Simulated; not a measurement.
# Dielectric response of AgBr (001) films, part 5 of 5

Aim: the electronic and static ε of rocksalt AgBr (001) from films of several thicknesses in a field.

Plane-wave DFT, PBE, built-in PAW (set soft_1); PAW set soft_1 (the session's first sound run).

So far. Step 25 (Relaxing in the field, 16 atoms, units 8, field -0.05 …): The dipole is -0.105 e·Å, and the gap on the mesh 0.696 eV. Step 26 (Response with the atoms relaxed, 16 atoms, units 8): The induced dipole is that of a conductor 22.72 Å thick.

### Step 29. The bulk crystal

This step: plane-wave DFT, PBE, built-in PAW (set soft_1); PAW set soft_1.

System of this step: rocksalt AgBr. It takes space group Fm-3m (No. 225, cubic). The conventional cell has a = 5.770 Å, b = 5.770 Å, c = 5.770 Å, α = 90.00°, β = 90.00°, γ = 90.00°. Ag has 6 Br at 2.88 Å nearest. Nearest to Br lie 6 Ag at 2.88 Å. Farther neighbours and most contacts between anions are not listed.

Band edges are better read in the bulk than in a thin slab, where confinement and surface states shift them. The bulk run gives them against its mean potential.

input.yaml

```yaml
crystal:
  lattice:
    - [0.0, 2.885, 2.885]
    - [2.885, 0.0, 2.885]
    - [2.885, 2.885, 0.0]
  atoms:
    - { symbol: Ag, position: [0.0, 0.0, 0.0] }
    - { symbol: Br, position: [0.5, 0.5, 0.5] }
kpoints:
  mp_grid: { grid: [8, 8, 8] }
  band_path: { path: [VBM, CBM], npoints: 1 }
hamiltonian:
  xc: pbe
  pseudopotentials: { kind: paw, paw: { folder: soft_1 } }
scf:
  occupations: { method: fixed }
  convergence: { dr2_threshold: 1.0e-09 }
output:
  eigenvalues: true
checkpoint:
  write: bulk.run
  compress: false
  write_wavefunctions: false
```

Started as:

```
$ dft run input.yaml --threads 4 --pin off --max-ram 8192MiB --backend cpu --events-out ev --progress --plain --runs-dir out
```

Numbers of over 12 decimals in the logs are rounded to 6 here.

The program printed:

```text
[...]
Crystal: 2 atoms, lattice volume = 48.025 Å³
Basis set: ecut = 420 eV, 941 PW (Γ)
Bands: 17, of which v1, the nominal top of the filled ones, is band 13 counted from 1 (12 counted from 0)
Symmetry: 48 space group operations
[...]
k-points: 29 of 512
[...]
SCF iter   1: F=—  HF=-10374.811498 eV  |F-HF|=—  |Δ(HF+E_count)|=         —  Δρ=4.37e-2  dr2=1.18e0  ethr=3.10e-3  ⟨swp⟩=4.2  Hψ=1910  notcnv=0  defer=23
[...]
SCF iter   9: F=-10374.432201 eV  HF=-10374.432201 eV  |F-HF|=6.73e-11  |Δ(HF+E_count)|=   4.66e-9  Δρ=3.95e-7  dr2=6.98e-11  ethr=3.85e-12  ⟨swp⟩=2.7  Hψ=1762  notcnv=0
SCF 1 converged in 9 iterations: F = -10374.432201 eV  dr2 = 6.98e-11
[...]
SCF converged after 9 iterations
Free energy (F): -10374.432201 eV
[...]
Internal energy: -10374.432201 eV  (E = F + TS)
E sigma→0 (E₀):  -10374.432201 eV
Fermi energy:    7.922596 eV
[...]
--- Band table (eV; the first three rows and the last of 29) ---
  k-point 0: bands = [... 9 lower, 5.1908, 6.0442, 6.0442, 6.0442, 8.5977, 17.8492, 17.8492, 17.8492]
  k-point 1: bands = [... 9 lower, 5.2321, 5.6976, 6.4991, 6.4991, 9.4344, 16.5135, 17.4720, 17.4720]
  k-point 2: bands = [... 9 lower, 5.3345, 5.6627, 7.1762, 7.1762, 10.7832, 15.0812, 16.1631, 16.1631]
  k-point 28: bands = [... 9 lower, 5.5925, 5.6856, 5.6856, 6.4346, 11.6868, 15.0636, 15.5958, 15.5958]
```

It took 1 s on 4 threads of Arm Neoverse V2, shared host; peak memory 0.28 GiB.

Numbers from this step:

```
gap on the k-mesh                  : 0.6751 eV
gap along the path                 : 0.6751 eV
smallest direct gap along the path : 2.553 eV
gap, the smaller of path and mesh  : 0.6751 eV
```

The gap is 0.68 eV.

### Step 30. Band edges against the vacuum, levels PBE

This step: plane-wave DFT, PBE, built-in PAW (set soft_1); band edges against the vacuum, bulk levels by PBE; PAW set soft_1.

System of this step: AgBr (001), 8 units. The cell holds 16 atoms: 8 Ag and 8 Br. Its edges and angles: a = 4.080 Å, b = 4.080 Å, c = 38.195 Å, α = 90.0°, β = 90.0°, γ = 90.0°. It derives from AgBr (rocksalt AgBr). Vacuum lies along c.

The averaged potential in the middle of the thickest slab ties the bulk's levels to the vacuum level.

align.yaml

```yaml
surface:
  bulk: { run: bulk.run }
  slab: { run: end8.run, axis: 3 }
  face: plus
  period: 2.885
```

Started as:

```
$ dft align-bands align.yaml -- --threads 4 --pin off
```

The program printed:

```text
plus face
ionisation energy 5.133 eV
electron affinity 4.458 eV
  bulk: levels by pbe on the potential of pbe; from 17.66 to 20.54 Å its average varies by 0.4349 eV and climbs by +0.0000; the bulk's density to 3.23 % (its layers are strained against the bulk's: take a thicker slab or side, or run the bulk at their strain)
  vacuum: slopes by 0.0000 eV/Å; line-up 7.5926 eV
  the slab's own level stands -0.255 eV from the bulk's
  of the slab's run: its band edges are its mesh's, and a band can turn off it. A run with kpoints.band_path: { path: [VBM, CBM], npoints: 1 } finds the zone's; about 19.098 Å the layers repeat after 2.9783 Å and not after the period of 2.8850 Å: give that distance, and run the bulk at this side's strain, or take a thicker slab or side; the potential's macroscopic average varies by 0.4349 eV from 17.655 to 20.540 Å, more than 0.03 eV: the crystal is too thin there to have an interior, or the window reaches out of it, or the period is not the layers'
```

Elapsed: 0.05 s, on 4 threads.

This step gave:

* ionisation energy: 5.133 eV
* electron affinity: 4.458 eV
* slab level shift: -0.2547 eV

Check by hand: ionisation energy less affinity, 5.13 − (4.46) = 0.68 eV, is the bulk gap at this level.

The program warns that the averaged potential varies by 0.43 eV in the slab's middle, which these edges carry as an error.

### Step 31. The bulk with HSE06, k-mesh 6×6×6

This step: plane-wave DFT, HSE06, built-in PAW (set soft_1); PAW set soft_1.

System of this step: rocksalt AgBr. Symmetry: Fm-3m, No. 225, cubic system. Conventional cell: a = 5.770 Å, b = 5.770 Å, c = 5.770 Å, α = 90.00°, β = 90.00°, γ = 90.00°. Nearest to Ag lie 6 Br at 2.88 Å. Br has 6 Ag at 2.88 Å nearest. Farther neighbours and most contacts between anions are not listed.

A hybrid functional removes part of the gap error, and is affordable in the small bulk cell.

input.yaml, the sections that differ from step 29:

```yaml
kpoints:
  mp_grid: { grid: [6, 6, 6] }
hamiltonian:
  xc: hse06
  pseudopotentials: { kind: paw, paw: { folder: soft_1 } }
scf:
  occupations: { method: fixed }
  convergence: { dr2_threshold: 1.0e-08 }
checkpoint:
  write: bulk-hse.run
  compress: false
  write_wavefunctions: false
# crystal, output: as in step 29
```

Started as:

```
$ dft run input.yaml --threads 4 --pin off --max-ram 8192MiB --backend cpu --events-out ev --progress --plain --runs-dir out
```

The program printed:

```text
[...]
davidson cushion auto → on  (no smearing: the cushion is to keep the highest requested band from converging to the state above it; pin scf.eigensolver.cushion to override)
Crystal: 2 atoms, lattice volume = 48.025 Å³
Basis set: ecut = 420 eV, 941 PW (Γ)
Bands: 17, of which v1, the nominal top of the filled ones, is band 13 counted from 1 (12 counted from 0)
Symmetry: 48 space group operations
[...]
k-points: 16 of 216
[...]
SCF iter   1: F=—  HF=-10374.794266 eV  |F-HF|=—  |Δ(HF+E_count)|=         —  Δρ=4.38e-2  dr2=1.19e0  ethr=1.00e-1  ⟨swp⟩=6.2  Hψ=842  notcnv=0
[...]
SCF iter   5: F=-10374.428204 eV  HF=-10374.428222 eV  |F-HF|=1.73e-5  |Δ(HF+E_count)|=   8.05e-5  Δρ=2.54e-4  dr2=3.27e-5  ethr=2.59e-6  ⟨swp⟩=3.0  Hψ=709  notcnv=0
SCF 1 stopped early in 5 iterations: F = -10374.428204 eV  dr2 = 3.27e-5
[...]
Exchange kernel: α = 0.2500, screened, ω = 0.2079 Å⁻¹, Wigner–Seitz truncation, v(0) = 1046.7100 eV·Å³, q-mesh 6×6×6, nearest image of the exchange supercell L = 24.48 Å, pair-density grid 15×15×15, without the augmentation charges, whose exchange is taken in its separable form by FFT convolution over the k-point mesh (sized by the pseudopotential files, 24×24×24 at the most), smooth part of the exact exchange by density-matrix convolution
Frozen-core exchange: fock
SCF iter   1: F=—  HF=-10379.815349 eV  |F-HF|=—  |Δ(HF+E_count)|=         —  Δρ=9.11e-3  dr2=3.92e-2  ethr=1.26e-6  ⟨swp⟩=6.0  Hψ=1293  notcnv=0
[...]
SCF iter   5: F=-10379.812145 eV  HF=-10379.812149 eV  |F-HF|=4.50e-6  |Δ(HF+E_count)|=   1.16e-4  Δρ=1.10e-4  dr2=7.43e-6  ethr=4.73e-8  ⟨swp⟩=3.7  Hψ=879  notcnv=0
SCF 2 stopped early in 5 iterations: F = -10379.812145 eV  dr2 = 7.43e-6
[...]
hybrid outer 1: dexx = +1.031e-2 eV, tail = 4.83e-5 eV
[...]
Frozen-core exchange: fock
SCF iter   1: F=—  HF=-10379.812471 eV  |F-HF|=—  |Δ(HF+E_count)|=         —  Δρ=7.93e-5  dr2=1.26e-6  ethr=9.28e-7  ⟨swp⟩=3.0  Hψ=680  notcnv=0
[...]
SCF iter   5: F=-10379.812471 eV  HF=-10379.812471 eV  |F-HF|=3.35e-10  |Δ(HF+E_count)|=   6.68e-9  Δρ=8.43e-7  dr2=5.55e-10  ethr=8.49e-12  ⟨swp⟩=3.0  Hψ=880  notcnv=0
SCF 3 converged in 5 iterations: F = -10379.812471 eV  dr2 = 5.55e-10
hybrid outer 2: dexx = +4.793e-7 eV, tail = 2.82e-8 eV, Δε = 3.07e-3 eV (about 9.16e-5 eV left of the loop's levels)
hybrid SCF converged: 2 outer / 10 inner (+5 warm-up), last move |dexx| = 4.79e-7 eV, tail = 2.82e-8 eV
[...]
Free energy (F): -10379.812471 eV
Frozen-core exchange: fock
[...]
Internal energy: -10379.812471 eV  (E = F + TS)
E sigma→0 (E₀):  -10379.812471 eV
Fermi energy:    7.017237 eV
[...]
--- Band table (eV; the first three rows and the last of 16) ---
  k-point 0: bands = [... 9 lower, 3.7402, 5.2414, 5.2414, 5.2414, 9.0379, 18.3327, 18.3327, 18.3327]
  k-point 1: bands = [... 9 lower, 3.8076, 4.6002, 5.8238, 5.8238, 10.3112, 16.4627, 17.6465, 17.6465]
  k-point 2: bands = [... 9 lower, 3.9536, 4.4638, 6.6527, 6.6527, 11.8328, 15.2268, 15.9389, 15.9389]
  k-point 15: bands = [... 9 lower, 4.1311, 4.3109, 4.4394, 5.2961, 11.4680, 15.5756, 16.7105, 16.7653]
```

Wall time 5.6 s (4 threads); peak memory 1.4 GiB; 18 s of CPU time.

This step gave:

```
gap on the k-mesh : 2.021 eV
```

The gap is 2.02 eV.

### Step 32. Band edges against the vacuum, levels HSE06

This step: plane-wave DFT, PBE, built-in PAW (set soft_1); band edges against the vacuum, bulk levels by HSE06; PAW set soft_1.

System of this step: AgBr (001), 8 units. The cell holds 16 atoms: 8 Ag and 8 Br. Its edges and angles: a = 4.080 Å, b = 4.080 Å, c = 38.195 Å, α = 90.0°, β = 90.0°, γ = 90.0°. It derives from AgBr (rocksalt AgBr). Vacuum lies along c.

The same line-up with the hybrid's levels.

align.yaml

```yaml
surface:
  bulk: { run: bulk.run, levels_from: { run: bulk-hse.run } }
  slab: { run: end8.run, axis: 3 }
  face: plus
  period: 2.885
```

Started as:

```
$ dft align-bands align.yaml -- --threads 4 --pin off
```

The program printed:

```text
plus face
ionisation energy 6.039 eV
electron affinity 4.018 eV
  bulk: levels by hse06 on the potential of pbe; from 17.66 to 20.54 Å its average varies by 0.4349 eV and climbs by +0.0000; the bulk's density to 3.23 % (its layers are strained against the bulk's: take a thicker slab or side, or run the bulk at their strain)
  vacuum: slopes by 0.0000 eV/Å; line-up 7.5926 eV
  of the bulk's run: of the levels' run: its band edges are its mesh's, and a band can turn off it. A run with kpoints.band_path: { path: [VBM, CBM], npoints: 1 } finds the zone's; its band edges are of a coarser mesh than the slab's or the interface's, whose density can shift them: a run under levels_from is taken as it is
[...]
```

It took 0.06 s on 4 threads.

This step gave:

- ionisation energy: 6.039 eV
- electron affinity: 4.018 eV

Check by hand: ionisation energy less affinity, 6.04 − (4.02) = 2.02 eV, is the bulk gap at this level.

The program warns that the averaged potential varies by 0.43 eV in the slab's middle, which these edges carry as an error.

### Step 33. The same run with other settings

This step: plane-wave DFT, PBE, built-in PAW (set soft_1).

System of this step: AgBr (001), 3 units. The cell holds 6 atoms: 3 Ag and 3 Br. Cell: a = 4.080 Å, b = 4.080 Å, c = 23.770 Å, α = 90.0°, β = 90.0°, γ = 90.0°. It derives from AgBr (rocksalt AgBr). Vacuum lies along c.

A run with a changed input: it repeats the earlier run at 0.1 V/Å, 3 units with scf.occupations.method from fixed to tetrahedron_uncorrected, basis.xc_grid to 4 and crystal.symmetry to detect: false.

input.yaml

```yaml
crystal:
  lattice:
    - [4.08000613, 0.0, 0.0]
    - [0.0, 4.08000613, 0.0]
    - [0.0, 0.0, 23.77]
  atoms:
    - { symbol: Ag, position: [0.5, 0.5, 0.3792165028] }
    - { symbol: Br, position: [0.0, 0.0, 0.3724833308] }
    - { symbol: Ag, position: [0.0, 0.0, 0.499999999] }
    - { symbol: Br, position: [0.5, 0.5, 0.5000000009] }
    - { symbol: Ag, position: [0.5, 0.5, 0.6207834984] }
    - { symbol: Br, position: [0.0, 0.0, 0.6275166681] }
  symmetry: { detect: false }
kpoints:
  mp_grid: { grid: [6, 6, 1] }
hamiltonian:
  xc: pbe
  pseudopotentials: { kind: paw, paw: { folder: soft_1 } }
scf:
  occupations: { method: tetrahedron_uncorrected }
  convergence: { dr2_threshold: 1.0e-10 }
efield:
  axis: 3
  dipole_correction: true
  ramp_position: 0.9637
  ramp_width: 0.0727
  amplitude: 0.1
output:
  write_potential: true
  write_density: true
  volumetric_format: npy
basis:
  xc_grid: 4
```

Started as:

```
$ dft run input.yaml --threads 4 --pin off --max-ram 8192MiB --backend cpu --events-out ev --progress --plain --runs-dir out
```

The program printed:

```text
band count auto-derived: 48 (N_el = 78.0; filled up to band 39; 47 by the electrons, moments and atoms)
[...]
Crystal: 6 atoms, lattice volume = 395.686 Å³
Basis set: ecut = 420 eV, 7751 PW (Γ), exchange–correlation on 120×120×640 points (64 copies of the dense FFT grid, shifted against one another)
Bands: 48, of which v1, the nominal top of the filled ones, is band 39 counted from 1 (38 counted from 0)
Symmetry: 1 space group operations
k-points: 20 of 36 (time reversal used)
[...]
SCF iter  14: F=-31123.108974 eV  HF=-31123.108974 eV  |F-HF|=3.64e-12  |Δ(HF+E_count)|=  2.55e-11  Δρ=7.73e-9  dr2=1.59e-13  ethr=1.00e-12  p=0.068 e·Å  D=3.10e-2 V/Å  ΔV_dip=-0.74 eV  dr2_dipole=2.46e-16  V_vac-E_F(+/−)=6.04/4.63 eV  ⟨swp⟩=1.0  Hψ=1973  notcnv=0
SCF 1 converged in 14 iterations: F = -31123.108974 eV  dr2 = 1.59e-13
[...]
SCF converged after 14 iterations
[...]
an eigenvalue changed by more than its tolerance at an iteration that met the thresholds in force, so the SCF went on 2 times: the last check found none over its tolerance
Free energy (F): -31123.108974 eV
[...]
Internal energy: -31123.108974 eV  (E = F + TS)
E sigma→0 (E₀):  -31123.108974 eV
Fermi energy:    -0.505780 eV
Dipole field:    D = 0.031037 V/Å  (p = 0.067868 e·Å, saw-weighted, corrected)
Work function:   not extracted (applied field tilts the vacuum); planar V_es + V_field profile in the machine report
[...]
--- Band table (eV; the first three rows and the last of 20) ---
  k-point 0: bands = [... 35 lower, -2.3386, -2.3386, -2.2751, -2.0022, 0.2994, 1.2693, 1.5141, 4.1480, ... 5 higher]
  k-point 1: bands = [... 35 lower, -1.8759, -1.7779, -1.7514, -1.5716, 1.1670, 1.8308, 2.1039, 4.3035, ... 5 higher]
  k-point 2: bands = [... 35 lower, -1.3876, -1.1570, -0.9915, -0.8946, 2.6690, 2.9214, 3.2597, 4.3249, ... 5 higher]
  k-point 19: bands = [... 35 lower, -2.8026, -2.5673, -2.3247, -2.0983, 1.0523, 1.8175, 1.8328, 6.1823, ... 5 higher]
```

Elapsed: 13 s, on 4 threads; peak memory 1.1 GiB; 52 s of CPU time.

This step gave:

```
gap on the k-mesh       : 0.8051 eV
dipole along the normal : 0.06787 e·Å
```

| quantity | this run | earlier run | difference |
| --- | --- | --- | --- |
| dipole along the normal (e·Å) | 0.06787 | 0.06787 | -1.7e-7 |
| gap on the k-mesh (eV) | 0.8051 | 0.8051 | -6.5e-6 |

Nothing in the table moves by 0.01 in its unit (for the dipole 0.5 % and 5e-5 e·Å). The run took 14 SCF cycles against 12.

### Step 34. A changed input

Another changed input: it repeats the earlier run at 0.1 V/Å, 3 units with scf.occupations.method from fixed to methfessel_paxton and scf.occupations.width to 0.1.

Changes to input.yaml since step 33:

```diff
@@ -12,3 +12,2 @@
     - { symbol: Br, position: [0.0, 0.0, 0.6275166681] }
-  symmetry: { detect: false }
 kpoints:
@@ -19,3 +18,3 @@
 scf:
-  occupations: { method: tetrahedron_uncorrected }
+  occupations: { method: methfessel_paxton, width: 0.1 }
   convergence: { dr2_threshold: 1.0e-10 }
@@ -31,3 +30 @@
   volumetric_format: npy
-basis:
-  xc_grid: 4
```

The program printed:

```text
[...]
Crystal: 6 atoms, lattice volume = 395.686 Å³
Basis set: ecut = 420 eV, 7751 PW (Γ)
Bands: 47, of which v1, the nominal top of the filled ones, is band 39 counted from 1 (38 counted from 0)
Symmetry: 8 space group operations
k-points: 10 of 36
[...]
SCF iter  12: F=-31123.108996 eV  HF=-31123.108996 eV  |F-HF|=2.18e-11  |Δ(HF+E_count)|=    0.00e0  S|Δr|=    0.00e0  Δρ=7.65e-8  dr2=2.21e-11  ethr=1.00e-12  p=0.068 e·Å  D=3.10e-2 V/Å  ΔV_dip=-0.74 eV  dr2_dipole=6.36e-14  V_vac-E_F(+/−)=5.63/4.22 eV  ⟨swp⟩=12.2  Hψ=1343  notcnv=0
SCF 1 converged in 12 iterations: F = -31123.108996 eV  dr2 = 2.21e-11
[...]
SCF converged after 12 iterations
[...]
Free energy (F): -31123.108996 eV
[...]
Internal energy: -31123.108996 eV  (E = F + TS)
E sigma→0 (E₀):  -31123.108996 eV
Fermi energy:    -0.098741 eV
Step filling:    the computed levels leave a gap of 0.8051 eV = 8.1 smearing widths at the electron count; against every level under it full and every level over it empty, smearing changes F+E_penalty+E_count by +1.91e-7 meV and its σ→0 estimate by -1.40e-6 meV
Dipole field:    D = 0.031037 V/Å  (p = 0.067868 e·Å, saw-weighted, corrected)
Work function:   not extracted (applied field tilts the vacuum); planar V_es + V_field profile in the machine report
[...]
--- Band table (eV; the first three rows and the last of 10) ---
  k-point 0: bands = [... 35 lower, -2.3386, -2.3386, -2.2751, -2.0022, 0.2994, 1.2694, 1.5142, 4.1443, ... 4 higher]
  k-point 1: bands = [... 35 lower, -1.8758, -1.7779, -1.7513, -1.5715, 1.1670, 1.8308, 2.1039, 4.3013, ... 4 higher]
  k-point 2: bands = [... 35 lower, -1.3876, -1.1570, -0.9915, -0.8946, 2.6691, 2.9215, 3.2597, 4.3249, ... 4 higher]
  k-point 9: bands = [... 35 lower, -2.8025, -2.5673, -2.3246, -2.0983, 1.0523, 1.8175, 1.8328, 6.1824, ... 4 higher]
```

Elapsed: 5.1 s, on 4 threads; peak memory 0.73 GiB.

| quantity | this run | earlier run | difference |
| --- | --- | --- | --- |
| dipole along the normal (e·Å) | 0.06787 | 0.06787 | 3.9e-7 |

The dipole moves by under 0.5 % or 5e-5 e·Å.

### Step 35. Results

```json
{"electronic ε from the thickness series": "5.69", "static ε from the thickness series": "19.2", "local electronic ε, middle of 8 units": "5.76", "ionisation energy, levels by PBE": "5.13 eV", "electron affinity, levels by PBE": "4.46 eV", "ionisation energy, levels by HSE06": "6.04 eV", "electron affinity, levels by HSE06": "4.02 eV"}
```

In words: The films give an electronic ε of 5.69 and a static ε of 19.2. The slope of the series and the field inside the thickest film give 5.69 and 5.76, in agreement. Ions raise ε from 5.69 to 19.2. HSE06 levels deepen the valence edge by 0.91 eV on the same PBE surface dipole. The alignment warns that the averaged potential still varies by 0.43 eV in the slab's middle, which the band edges carry as an error. The in-plane lattice constants are held at typed bulk values. Semilocal functionals tend to overestimate the electronic ε a little.

[Logs are printed without paths, hosts, clocks, repeated set-up lines and the standing remarks that a program may print on its own settings, such as how far it seeks lower states.]

[Hosts, paths, dates, database ids (printed as entryN), source tags and the programs' standing remarks are cut or masked in the printed files.]

[Maps of the electrostatic potential energy from the program leave out the sawtooth potential of an applied field or a dipole correction, so their vacuum need not be flat; planar profiles and work functions include it.]
